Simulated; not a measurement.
# Magnetic state of 1 ML Ni on Cu(001), 3 substrate layers from several starts

Wanted: the moments of 1 ML Ni on Cu(001), 3 substrate layers and the energy of each order that was tried.

Calculated with an electronic-structure code; PBE; plane-wave spin-polarised DFT, collinear, PAW, self-consistent single point; PAW set soft_1.

### Step 1. Starting point

The cell holds 4 atoms: 3 Cu and 1 Ni. Its edges and angles: a = 2.556 Å, b = 2.556 Å, c = 19.368 Å, α = 90.0°, β = 90.0°, γ = 90.0°. pseudomorphic film on a typed substrate lattice, hard-sphere layer spacings, unrelaxed, 14 A of vacuum. Vacuum lies along c.

### Step 2. Order 1, typed as ferro +

The first start has every moment pointing the same way.

File input.yaml:

```yaml
crystal:
  lattice:
    - [2.556191, 0.0, 0.0]
    - [0.0, 2.556191, 0.0]
    - [0.0, 0.0, 19.368211]
  atoms:
    - { symbol: Cu, position: [0.0, 0.0, 0.361417] }
    - { symbol: Cu, position: [0.5, 0.5, 0.45474] }
    - { symbol: Cu, position: [0.0, 0.0, 0.548063] }
    - { symbol: Ni, position: [0.5, 0.5, 0.638583], spin: 1.0 }
magnetization:
  spin_polarized: true
kpoints:
  mp_grid: { grid: [14, 14, 1] }
hamiltonian:
  xc: pbe
  pseudopotentials: { kind: paw, paw: { folder: soft_1 } }
scf:
  occupations: { method: fermi_dirac, width: 0.05 }
  lower_state_search: "off"
checkpoint:
  write: ground.run
  compress: false
  write_wavefunctions: false
  write_every: 100000
output:
  write_density: true
  write_potential: true
  elf: true
  volumetric_format: npy
```

Run with:

```console
$ dft run input.yaml --threads 4 --pin off --max-ram 8192MiB --backend cpu --events-out ev --progress --plain --runs-dir out
```

Numbers of over 12 decimals in the logs are rounded to 6 here.

The log of the run:

```text
Engine: dft, aarch64-unknown-linux-gnu
Pseudopotentials: kind: paw
Pseudopotential: Cu, paw, valence charge 19, recommended cutoff 420 eV (normal), soft_1/Cu.paw
Pseudopotential: Ni, paw, valence charge 18, recommended cutoff 420 eV (normal), soft_1/Ni.paw
Functional definition: PBE
  parameter kappa = 0.804
  parameter beta = 0.066725
  exchange = pbe_x(kappa = kappa, mu = beta*pi^2/3)
  correlation = pbe_c(beta = beta)
Crystal: 4 atoms, lattice volume = 126.554 Å³
Basis set: ecut = 420 eV, 2493 PW (Γ)
Bands: 46, of which v1, the nominal top of the filled ones, is band 38 counted from 1 (37 counted from 0)
Symmetry: 8 space group operations
Space group: P4mm (ITA 99), of the structure as read, at distance tolerance 5.0e-5 Å
Magnetic group: BNS 99.163 (UNI 823), of the structure as read, at distance tolerance 5.0e-5 Å
k-points: 36 of 196
Non-local potential: Cu, projectors of the file, l = 0: 3, l = 1: 2, l = 2: 3, l = 3: 1
Non-local potential: Ni, projectors of the file, l = 0: 3, l = 1: 2, l = 2: 3, l = 3: 1
PAW form: soft (Blöchl's): semilocal exchange-correlation on the pseudo side does not see the compensation charge
PAW one-centre angular grid: Cu, 590 points (default); XC on 64 Gauss nodes
PAW one-centre angular grid: Ni, 590 points (default); XC on 64 Gauss nodes
Initial density: superposition of atomic densities (neutral atoms: chi_scale 0, normalization atom)
Starting moments: Σ|m| = 1 μB on 1 of 4 sites
Initial wavefunctions: pseudopotential atomic-orbital guess
Functional: x = pbe(κ = 0.804, μ = 0.219515), c = pbe(β = 0.066725)
SCF iter   1: F=—  HF=-25721.283865 eV  |F-HF|=—  |Δ(HF+E_count)|=         —  Δρ=1.52e-1 (↑1.11e-1 ↓1.52e-1)  dr2=1.24e2  dr2_m=1.70e0  M=0.061 μB ∫|m|=0.099 μB  β_m=0.30  ethr=3.10e-3  ⟨swp⟩=8.2  Hψ=14541  notcnv=0  defer=13
preconditioner: auto → LDOS  [metal: Δε(μ)=0.002 eV  Ē_g=7.856 eV  σ=0.050 eV  W_gap=0.01  n_scr=26 (ndim 8)  ℏωp=21.6 eV  f_vac=0.565  D(μ)=6.17/eV (n_scr^D=62)]
spin=Collinear: LDOS preconditioning applied to the charge; magnetization (m = ρ↑ − ρ↓) channel mixes plain (no charge-response kernel on spin).
SCF iter   2: F=—  HF=-25715.290156 eV  |F-HF|=—  |Δ(HF+E_count)|=    5.99e0  Δρ=5.15e-2 (↑4.85e-2 ↓5.15e-2)  dr2=1.03e1  dr2_m=1.27e-2  M=0.675 μB ∫|m|=0.739 μB  β_m=1.00  ethr=3.10e-3  ⟨swp⟩=3.6  Hψ=8269  notcnv=0  defer=189
SCF iter   3: F=—  HF=-25713.950773 eV  |F-HF|=—  |Δ(HF+E_count)|=    1.34e0  Δρ=3.56e-2 (↑1.40e-2 ↓3.56e-2)  dr2=9.03e0  dr2_m=3.44e-1  M=0.256 μB ∫|m|=0.358 μB  β_m=0.30  ethr=3.10e-3  ⟨swp⟩=2.2  Hψ=6808  notcnv=0  defer=195
SCF iter   4: F=—  HF=-25713.741848 eV  |F-HF|=—  |Δ(HF+E_count)|=   2.09e-1  Δρ=2.21e-2 (↑1.45e-2 ↓2.21e-2)  dr2=1.56e0  dr2_m=2.42e-2  M=0.637 μB ∫|m|=0.723 μB  β_m=1.00  ethr=3.10e-3  ⟨swp⟩=2.6  Hψ=3789  notcnv=0  defer=197
SCF iter   5: F=—  HF=-25713.649362 eV  |F-HF|=—  |Δ(HF+E_count)|=   9.25e-2  Δρ=1.72e-2 (↑1.03e-2 ↓1.72e-2)  dr2=1.77e0  dr2_m=1.49e-2  M=0.719 μB ∫|m|=0.804 μB  β_m=1.00  ethr=2.08e-3  ⟨swp⟩=2.0  Hψ=4178  notcnv=0  defer=191
SCF iter   6: F=—  HF=-25713.665766 eV  |F-HF|=—  |Δ(HF+E_count)|=   1.64e-2  Δρ=2.60e-2 (↑4.37e-3 ↓2.60e-2)  dr2=1.56e0  dr2_m=2.18e-1  M=0.383 μB ∫|m|=0.504 μB  β_m=0.30  ethr=2.08e-3  ⟨swp⟩=2.1  Hψ=3612  notcnv=0  defer=189
SCF iter   7: F=—  HF=-25713.668370 eV  |F-HF|=—  |Δ(HF+E_count)|=   2.60e-3  Δρ=1.19e-2 (↑7.12e-3 ↓1.19e-2)  dr2=1.09e0  dr2_m=7.19e-3  M=0.671 μB ∫|m|=0.762 μB  β_m=1.00  ethr=2.07e-3  ⟨swp⟩=2.1  Hψ=4225  notcnv=0  defer=188
SCF iter   8: F=—  HF=-25713.648425 eV  |F-HF|=—  |Δ(HF+E_count)|=   1.99e-2  Δρ=6.63e-3 (↑4.86e-3 ↓6.63e-3)  dr2=7.62e-3  dr2_m=3.79e-2  M=0.516 μB ∫|m|=0.644 μB  β_m=0.30  ethr=1.46e-3  ⟨swp⟩=2.0  Hψ=3456  notcnv=0  defer=187
SCF iter   9: F=—  HF=-25713.652878 eV  |F-HF|=—  |Δ(HF+E_count)|=   4.45e-3  Δρ=6.36e-3 (↑3.32e-3 ↓6.36e-3)  dr2=2.67e-2  dr2_m=2.70e-2  M=0.496 μB ∫|m|=0.627 μB  β_m=0.30  ethr=1.02e-5  ⟨swp⟩=2.2  Hψ=5539  notcnv=0  defer=178
SCF iter  10: F=—  HF=-25713.654748 eV  |F-HF|=—  |Δ(HF+E_count)|=   1.87e-3  Δρ=3.35e-3 (↑2.63e-3 ↓3.35e-3)  dr2=1.28e-3  dr2_m=1.03e-2  M=0.507 μB ∫|m|=0.634 μB  β_m=1.00  ethr=1.02e-5  ⟨swp⟩=1.4  Hψ=3219  notcnv=0  defer=178
[...]
spin-set hold released at iteration 12 (site moments contracting): the magnetisation degrees of freedom join the quasi-Newton model from the next iteration; the mixer history was flushed
[...]
SCF iter  17: F=—  HF=-25713.657159 eV  |F-HF|=—  |Δ(HF+E_count)|=   2.18e-5  Δρ=1.85e-4 (↑1.41e-4 ↓1.85e-4)  dr2=9.47e-5  dr2_m=1.42e-6  M=0.480 μB ∫|m|=0.600 μB  β_m=0.51  ethr=3.27e-8  ⟨swp⟩=2.4  Hψ=6001  notcnv=0  defer=178
SCF iter  18: F=—  HF=-25713.657153 eV  |F-HF|=—  |Δ(HF+E_count)|=   5.95e-6  Δρ=7.97e-5 (↑4.79e-5 ↓7.97e-5)  dr2=1.59e-5  dr2_m=4.60e-7  M=0.480 μB ∫|m|=0.600 μB  β_m=0.44  ethr=3.27e-8  ⟨swp⟩=2.0  Hψ=4615  notcnv=0  defer=178
SCF iter  19: F=—  HF=-25713.657153 eV  |F-HF|=—  |Δ(HF+E_count)|=   7.03e-8  Δρ=1.79e-5 (↑1.76e-5 ↓1.79e-5)  dr2=9.71e-7  dr2_m=7.02e-8  M=0.480 μB ∫|m|=0.600 μB  β_m=0.55  ethr=2.12e-8  ⟨swp⟩=1.4  Hψ=3190  notcnv=0  defer=178
iter 20 did not close the SCF: its close was put off for a magnetic moment that had not settled (scf_convergence_deferred on its scf_iter line)
SCF iter  20: F=-25713.657155 eV  HF=-25713.657155 eV  |F-HF|=1.99e-7  |Δ(HF+E_count)|=   2.33e-6  Δρ=1.07e-5 (↑4.73e-6 ↓1.07e-5)  dr2=7.34e-8  dr2_m=3.92e-8  M=0.480 μB ∫|m|=0.600 μB  β_m=0.68  ethr=1.33e-10  ⟨swp⟩=10.2  Hψ=15095  notcnv=0
SCF iter  21: F=—  HF=-25713.657155 eV  |F-HF|=—  |Δ(HF+E_count)|=   2.91e-7  Δρ=1.17e-5 (↑6.58e-6 ↓1.17e-5)  dr2=3.21e-7  dr2_m=2.30e-8  M=0.480 μB ∫|m|=0.600 μB  β_m=0.78  ethr=9.79e-11  ⟨swp⟩=2.2  Hψ=5664  notcnv=0
SCF iter  22: F=—  HF=-25713.657155 eV  |F-HF|=—  |Δ(HF+E_count)|=   7.43e-8  Δρ=8.17e-6 (↑7.39e-6 ↓8.17e-6)  dr2=1.77e-7  dr2_m=3.38e-9  M=0.480 μB ∫|m|=0.599 μB  β_m=0.59  ethr=9.79e-11  ⟨swp⟩=2.1  Hψ=5857  notcnv=0
iter 23 did not close the SCF: its close was put off for a magnetic moment that had not settled (scf_convergence_deferred on its scf_iter line)
SCF iter  23: F=-25713.657155 eV  HF=-25713.657155 eV  |F-HF|=9.18e-9  |Δ(HF+E_count)|=   4.00e-8  Δρ=3.51e-6 (↑2.07e-6 ↓3.51e-6)  dr2=1.24e-8  dr2_m=3.45e-9  M=0.480 μB ∫|m|=0.599 μB  β_m=0.54  ethr=9.79e-11  ⟨swp⟩=5.0  Hψ=8030  notcnv=0
SCF iter  24: F=-25713.657155 eV  HF=-25713.657155 eV  |F-HF|=1.74e-8  |Δ(HF+E_count)|=   2.18e-9  Δρ=1.87e-6 (↑1.66e-6 ↓1.87e-6)  dr2=8.91e-9  dr2_m=4.77e-10  M=0.480 μB ∫|m|=0.599 μB  ethr=1.66e-11  ⟨swp⟩=2.7  Hψ=10800  notcnv=0
SCF 1 converged in 24 iterations: F = -25713.657155 eV  dr2 = 8.91e-9
  greatest PAW one-centre occupation: 1.001 electrons in one spin orbital (limit 2), on the Ni atom at site 3 (counted from 0), in its partial waves of l = 1
WARN: The output density's exchange-correlation potential varies sharply where the density is thin. Do not read a vacuum level from v_tot or v_xc, or from such a field of the output density. On a cell that repeats whose density bears no net charge and no dipole along the vacuum's axis use v_es (v_loc + v_h of the components); under efield.dipole_correction with no amplitude use v_es + v_field, which holds any externa [...]
SCF converged after 24 iterations
Magnetization: 0.4800 μB (37.7400 up, 37.2600 down)
Absolute magnetization: 0.6001 μB (∫|ρ↑−ρ↓|, with the PAW one-centre terms)
Spin contamination: 0.0263 ħ² per cell (⟨S²⟩ above its minimum at these occupations)
Per-site moments (μB) at R_I (Å): [(-0.00361694, 1.054429), (-0.00700717, 1.054429), (0.00638424, 1.038714), (0.523757, 1.038714)]
Free energy (F): -25713.657155 eV
Harris-Foulkes:  -25713.657155 eV  (|F-HF|=1.74e-8)
Internal energy: -25713.622933 eV  (E = F + TS)
E sigma→0 (E₀):  -25713.640044 eV
Entropy (-TS):   -0.034222 eV (-8.555 meV/atom)
Fermi energy:    3.190697 eV
--- Per-component energies (eV) ---
  E_band       = -2381.496540
  E_kinetic    = 1121.620187
  E_local      = -119576.417856  (includes V_loc(G=0)·N_el)
  E_nonlocal   = 2559.912271
  E_hartree    = 58379.049963
  E_xc         = -315.862356
  E_vxc        = -407.392039  (∫ρ·V_xc dr)
  E_paw        = -7109.364575  (= ΣΔE_a)
  E_vpaw       = -2837.304548  (= ΣTr[D̂ρ^β])
  E_aug_tail   = 0.003816  (compensation charges beyond the density's cutoff)
  E_ewald      = 39227.435617
  E_smearing   = -0.034222  (= −TS)
  E_closure    = -0.000000  (closes the sum)
  Σ components = -25713.657155   (vs F -25713.657155, Δ=0.00e0)
--- Band table (eV; the first three rows and the last of 72) ---
  k-point 0 ↑: bands = [... 34 lower, 1.7452, 1.9438, 2.6351, 2.6351, 2.6841, 2.9631, 4.6121, 7.6533, ... 4 higher]
  k-point 1 ↑: bands = [... 34 lower, 1.7251, 1.9861, 2.4451, 2.6363, 2.6595, 3.2208, 4.8735, 7.7750, ... 4 higher]
  k-point 2 ↑: bands = [... 34 lower, 1.7151, 2.0598, 2.2017, 2.5682, 2.6625, 3.7403, 5.5147, 8.1390, ... 4 higher]
  k-point 35 ↓: bands = [... 34 lower, 3.1213, 3.8137, 5.8516, 5.8516, 8.1511, 8.1511, 10.6721, 10.7741, ... 4 higher]
```

Elapsed: 27 s, on 4 threads of Arm Neoverse V2, shared host; peak memory 0.7 GiB.

Reading the cycles: dr2 is the Hartree energy of the density residual (eV), the measure of convergence; HF is the Harris–Foulkes estimate of the energy, which meets the free energy F at convergence.

Site moment by atom:

| atom | site moment (μB) |
| --- | --- |
| Cu1 | -0.004 |
| Cu2 | -0.007 |
| Cu3 | 0.006 |
| Ni4 | 0.524 |

The run ends ferromagnetic, with moments up to 0.524 μB.

Spin density in the ca plane at fractional y = 0.500, with atoms of Cu and Ni within 0.2 Å of it.

Ten even steps from '0' (0.0 e/Å³) to '9' (1.5 e/Å³), each cell a mean:
```
00000000000000000000000000000000000000000000
00000000000000000000000000000000000000000000
00000000000000000000000023000000000000000000
00000000000000000000000059100000000000000000
00000000000000000000000036100000000000000000
00000000000000000000000001000000000000000000
00000000000000000000000000000000000000000000
00000000000000000000000000000000000000000000
```
Columns run along c (16.0 Å, from fractional 0.17 to 1.00 of the cell), rows up along a (2.6 Å). Atoms in or near the plane, at fractional coordinates: Cu at (0.45, 0.50), Ni at (0.64, 0.50).

Valence density in the ca plane at fractional y = 0.500, with atoms of Cu and Ni within 0.2 Å of it. It is the smooth field of the valence electrons, not physical close to the nuclei.

Values in e/Å³, 5 rows by 16 columns, each cell a mean:
```
 0  0  0  0  0  1  0  0  0  1  0  0  0  0  0  0
 0  0  0  0  0 11  1  0  3  8  0  0  0  0  0  0
 0  0  0  0  0 28  3  0  7 20  0  0  0  0  0  0
 0  0  0  0  0  4  1  0  1  3  0  0  0  0  0  0
 0  0  0  0  0  0  0  0  0  0  0  0  0  0  0  0
```
Columns run along c (16.0 Å, from fractional 0.17 to 1.00 of the cell), rows up along a (2.6 Å). Atoms in or near the plane, at fractional coordinates: Cu at (0.45, 0.50), Ni at (0.64, 0.50).

ELF in the ca plane at fractional y = 0.500, with atoms of Cu and Ni within 0.2 Å of it. It is the smooth field of the valence electrons, not physical close to the nuclei.

Ten even steps from '0' (0.00) to '9' (0.95), each cell a mean:
```
00000012222222112222222211121100000000000000
00000012222221111122222122111100000000000000
00000011222221132122222256311100000000000000
00000011222211373112221389521100000000000000
00000011222221252112221278411100000000000000
00000012222221111122222133211100000000000000
00000012222222111222222211111100000000000000
00000012222222222222223222222100000000000000
```
Columns run along c (16.0 Å, from fractional 0.17 to 1.00 of the cell), rows up along a (2.6 Å). Atoms in or near the plane, at fractional coordinates: Cu at (0.45, 0.50), Ni at (0.64, 0.50).

### Step 3. Order 2, typed as antiferro q=(1/2,1/2,0) +−

Wavevectors q are in fractions of the reciprocal vectors of the first cell as typed.

Opposed moments come next; the k mesh has the same density, so that energies compare.

This order needs a doubled cell of 8 atoms.

input.yaml, the sections that differ from step 2:

```yaml
crystal:
  lattice:
    - [5.112382, 0.0, 0.0]
    - [2.556191, 2.556191, 0.0]
    - [0.0, 0.0, 19.368211]
  atoms:
    - { symbol: Cu, position: [0.0, 0.0, 0.361417] }
    - { symbol: Cu, position: [0.5, 0.0, 0.361417] }
    - { symbol: Cu, position: [0.0, 0.5, 0.45474] }
    - { symbol: Cu, position: [0.5, 0.5, 0.45474] }
    - { symbol: Cu, position: [0.0, 0.0, 0.548063] }
    - { symbol: Cu, position: [0.5, 0.0, 0.548063] }
    - { symbol: Ni, position: [0.0, 0.5, 0.638583], spin: 1.0 }
    - { symbol: Ni, position: [0.5, 0.5, 0.638583], spin: -1.0 }
kpoints:
  mp_grid: { grid: [7, 14, 1] }
# magnetization, hamiltonian, scf, checkpoint: as in step 2
# output: removed
```

The log of the run:

```text
[...]
Crystal: 8 atoms, lattice volume = 253.108 Å³
Basis set: ecut = 420 eV, 4921 PW (Γ)
Bands: 92, of which v1, the nominal top of the filled ones, is band 75 counted from 1 (74 counted from 0)
Symmetry: 8 space group operations
[...]
k-points: 20 of 98
[...]
Starting moments: Σ|m| = 2 μB on 2 of 8 sites
Starting magnetic order: antiferromagnet; a translation exchanges its spin sublattices: spin-degenerate at every k-point
[...]
SCF iter   1: F=—  HF=-51442.583068 eV  |F-HF|=—  |Δ(HF+E_count)|=         —  Δρ=1.33e-1 (↑1.33e-1 ↓1.33e-1)  dr2=2.47e2  dr2_m=3.31e0  M=0.000 μB ∫|m|=0.189 μB  β_m=0.30  ethr=3.10e-3  ⟨swp⟩=7.5  Hψ=7718  notcnv=0  defer=54
[...]
SCF iter  21: F=-51427.287939 eV  HF=-51427.287939 eV  |F-HF|=6.06e-9  |Δ(HF+E_count)|=   4.23e-8  Δρ=4.18e-7 (↑4.18e-7 ↓4.18e-7)  dr2=1.54e-9  dr2_m=8.38e-11  M=0.000 μB ∫|m|=0.000 μB  ethr=2.00e-11  ⟨swp⟩=1.1  Hψ=4339  notcnv=0
WARN: the starting moments were not kept: the SCF closed with an absolute magnetisation of 8.0e-6 μB, where they sum to 2 μB in size (2 sites). That is at most 0.1 of that sum. Measured as dr2_m measures the in/out step, that magnetisation stands 2.1e-11 eV from none, at or under the dr2_threshold of 1.0e-7 eV: it is no larger than a step whose dr2_m would equal this threshold. The system may hold no moment; this SCF [...]
SCF 1 converged in 21 iterations: F = -51427.287939 eV  dr2 = 1.54e-9
[...]
SCF converged after 21 iterations
Magnetization: 0.0000 μB (75.0000 up, 75.0000 down)
Absolute magnetization: 0.0000 μB (∫|ρ↑−ρ↓|, with the PAW one-centre terms)
[...]
Per-site moments (μB) at R_I (Å): [(4.2952245704622365e-17, 1.054429), (-4.295221554819734e-17, 1.054429), (1.7581419800117308e-7, 1.054429), (-1.7581419800117313e-7, 1.054429), (-6.211102029010117e-17, 1.038714), (6.211104857451914e-17, 1.038714), (6.920554142019329e-7, 1.038714), (-6.920554142019329e-7, 1.038714)]
Free energy (F): -51427.287939 eV
[...]
Internal energy: -51427.216550 eV  (E = F + TS)
E sigma→0 (E₀):  -51427.252244 eV
Entropy (-TS):   -0.071389 eV (-8.924 meV/atom)
Fermi energy:    3.142020 eV
[...]
```

The job ended after 22 s (4 threads; peak memory 1.1 GiB; 83 s of CPU time).

The site moment vanishes on all atoms.

The run ends non-magnetic by the rule used here (no moment over 0.15 μB; the largest is 0.000), 3.30 meV an atom above the first run in free energy.

### Step 4. Start 3: antiferro q=(0,1/2,0) +−

A self-consistent run from these starting moments shows which magnetic state they lead to.

The cell is doubled to 8 atoms to hold this order.

This run holds the same structure in another cell (a 5.112 → 2.556 Å, b 3.615 → 5.112 Å, γ 45.0 → 90.0°).

input.yaml, the sections that differ from step 3:

```yaml
crystal:
  lattice:
    - [2.556191, 0.0, 0.0]
    - [0.0, 5.112382, 0.0]
    - [0.0, 0.0, 19.368211]
  atoms:
    - { symbol: Cu, position: [0.0, 0.0, 0.361417] }
    - { symbol: Cu, position: [0.0, 0.5, 0.361417] }
    - { symbol: Cu, position: [0.5, 0.25, 0.45474] }
    - { symbol: Cu, position: [0.5, 0.75, 0.45474] }
    - { symbol: Cu, position: [0.0, 0.0, 0.548063] }
    - { symbol: Cu, position: [0.0, 0.5, 0.548063] }
    - { symbol: Ni, position: [0.5, 0.25, 0.638583], spin: 1.0 }
    - { symbol: Ni, position: [0.5, 0.75, 0.638583], spin: -1.0 }
kpoints:
  mp_grid: { grid: [14, 7, 1] }
# magnetization, hamiltonian, scf, checkpoint: as in step 3
```

The log of the run:

```text
[...]
Crystal: 8 atoms, lattice volume = 253.108 Å³
Basis set: ecut = 420 eV, 4981 PW (Γ)
Bands: 92, of which v1, the nominal top of the filled ones, is band 75 counted from 1 (74 counted from 0)
Symmetry: 4 space group operations
[...]
k-points: 32 of 98
[...]
Starting moments: Σ|m| = 2 μB on 2 of 8 sites
[...]
Free energy (F): -51427.289522 eV
[...]
Internal energy: -51427.220447 eV  (E = F + TS)
E sigma→0 (E₀):  -51427.254985 eV
Entropy (-TS):   -0.069075 eV (-8.634 meV/atom)
Fermi energy:    3.150524 eV
[...]
[key lines of the parts left out:]
SCF converged after 29 iterations
Magnetization: 0.0000 μB (75.0000 up, 75.0000 down)
```

Elapsed: 44 s, on 4 threads; peak memory 1.2 GiB.

Site moment by atom:

| atom | site moment (μB) |
| --- | --- |
| Cu1 | 0.000 |
| Cu2 | 0.000 |
| Cu3 | -0.001 |
| Cu4 | 0.001 |
| Cu5 | 0.000 |
| Cu6 | 0.000 |
| Ni7 | 0.259 |
| Ni8 | -0.259 |

The run ends antiferromagnetic, with moments up to 0.259 μB, 3.10 meV an atom above the first run in free energy.

### Step 5. The states side by side

Lowest of the starts tried; no proof of the ground state; «order kept» is no where a typed moment turned over or fell under 0.15 μB. Ranking, by row:

| typed order | final state | order kept | energy over the lowest (meV an atom) | energy (meV a magnetic atom) | largest moment (μB) | net moment (μB a cell) | atoms |
| --- | --- | --- | --- | --- | --- | --- | --- |
| ferro + | ferromagnetic | yes | 0 | 0 | 0.524 | 0.48 | 4 |
| antiferro q=(0,1/2,0) +- | antiferromagnetic | yes | 3.099 | 12.39 | 0.259 | 0 | 8 |
| antiferro q=(1/2,1/2,0) +- | non-magnetic | no | 3.296 | 13.19 | 0 | 0 | 8 |

### Step 6. Outcome

- lowest state found: ferromagnetic (typed ferro +)
- largest site moment in that state: 0.524 μB
- net moment a cell in that state: 0.48 μB
- next state: antiferromagnetic, 12.4 meV a magnetic atom higher

In words: Of the runs that finished, the ferromagnetic state from the start «ferro +» lies lowest, with moments up to 0.524 μB, 12 meV a magnetic atom below the next, an antiferromagnetic state. 1 of 3 starts lost or turned typed moments, so their energies belong to the state reached, not the one typed.

What this leaves open: Only free energies at a smearing of 0.05 eV are compared; with states at the Fermi level the differences shift at zero width. Only the starts of this study were tried; further patterns, canted and longer-period orders are not in the ranking. The program's own search for lower states was off in the run that this rests on.

[Logs and program files are shortened in this print: banners, set-up blocks, solver, clock and traceback lines can be left out without a mark of their own.]

[Logs are printed without paths, hosts, clocks, repeated set-up lines and the standing remarks that a program may print on its own settings, such as how far it seeks lower states.]

[Hosts, paths, dates, database ids (printed as entryN), source tags and the programs' standing remarks are cut or masked in the printed files.]

[Where a cell is said to come from a database of computed structures, the database is the Materials Project.]
